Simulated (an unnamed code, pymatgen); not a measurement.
# Indexing a powder pattern

Radiation: X-rays of λ = 0.7749 Å. One phase. It contains Mo and Zn. Its calculated density is 8.67 g/cm³.

Calculated pattern (pymatgen): kinematic powder X-ray diffraction, neutral independent atoms without anomalous dispersion, Lorentz-polarisation factor of an unpolarised beam without monochromator, isotropic B of 0.31 Å² (Mo) and 0.24 Å² (Zn). Listed are lines of intensity 1 or more between 0° and 65°.

```
2θ (°)   d (Å)      I
11.626  3.8254    2.3
16.470  2.7050    1.8
20.207  2.2086  100.0
23.374  1.9127   49.1
33.294  1.3525   31.4
39.257  1.1534   34.9
41.079  1.1043    9.8
47.799  0.9564    4.0
52.397  0.8776   11.0
53.867  0.8554    9.7
59.496  0.7809    6.3
63.509  0.7362    6.3
```

**Task.** Index the lines, give the cell and say what the absences tell of the space group.

Take 1/d² = (2 sin θ/λ)² for each line. The values are whole multiples N of one number, 0.068335 Å⁻², so the metric is cubic with N = h² + k² + l².

| 2θ (°) | 1/d² (Å⁻²) | N | hkl | a = d√N (Å) |
| --- | --- | --- | --- | --- |
| 11.626 | 0.06833 | 1 | 100 | 3.8255 |
| 16.470 | 0.13667 | 2 | 110 | 3.8255 |
| 20.207 | 0.20500 | 3 | 111 | 3.8254 |
| 23.374 | 0.27334 | 4 | 200 | 3.8254 |
| 33.294 | 0.54669 | 8 | 220 | 3.8254 |
| 39.257 | 0.75169 | 11 | 311 | 3.8254 |
| 41.079 | 0.82001 | 12 | 222 | 3.8254 |
| 47.799 | 1.09337 | 16 | 400 | 3.8254 |
| 52.397 | 1.29836 | 19 | 331 | 3.8254 |
| 53.867 | 1.36672 | 20 | 420 | 3.8254 |
| 59.496 | 1.64005 | 24 | 422 | 3.8254 |
| 63.509 | 1.84503 | 27 | 511, 333 | 3.8254 |

Cell: a = 3.8254 Å; volume 56.0 Å³.

In the true structure no condition holds for general hkl: the lattice is primitive. The space group sets no further condition on zones or rows. Absences alone leave P23, Pm-3, P432, P-43m and Pm-3m; intensities must choose among them. Among the listed lines only 100 and 110 break h, k, l all odd or all even, so the primitive lattice rests on few lines.

The cell's mass is ρV/1.6605 = 292 u, which 1 × Zn3Mo (292.17 u each) matches.

The structure behind the pattern is Zn3Mo in Pm-3m (no. 221):

```
site  atom    x    y  z
  1a    Mo    0    0  0
  3c    Zn  1/2  1/2  0
```

The structure is made up (other elements in a known structure type) and was relaxed with DFT (r2SCAN) in that symmetry; it need not be stable.

What the underlying runs cost (Zn3Mo), all on 4 threads of Arm Neoverse V1, shared host:

| program | run | level | atoms | k-mesh | cutoff | wall time |
| --- | --- | --- | --- | --- | --- | --- |
| pymatgen | X-ray powder pattern | – | – | – | – | 1.4 s |
| unnamed code | cell relaxation | r2SCAN | 4 | 7×7×7 | 500 eV | 6 s |

[Logs are printed without paths, hosts, clocks, repeated set-up lines and the standing remarks that a program may print on its own settings, such as how far it seeks lower states.]

[A formula made up here can match a known compound.]
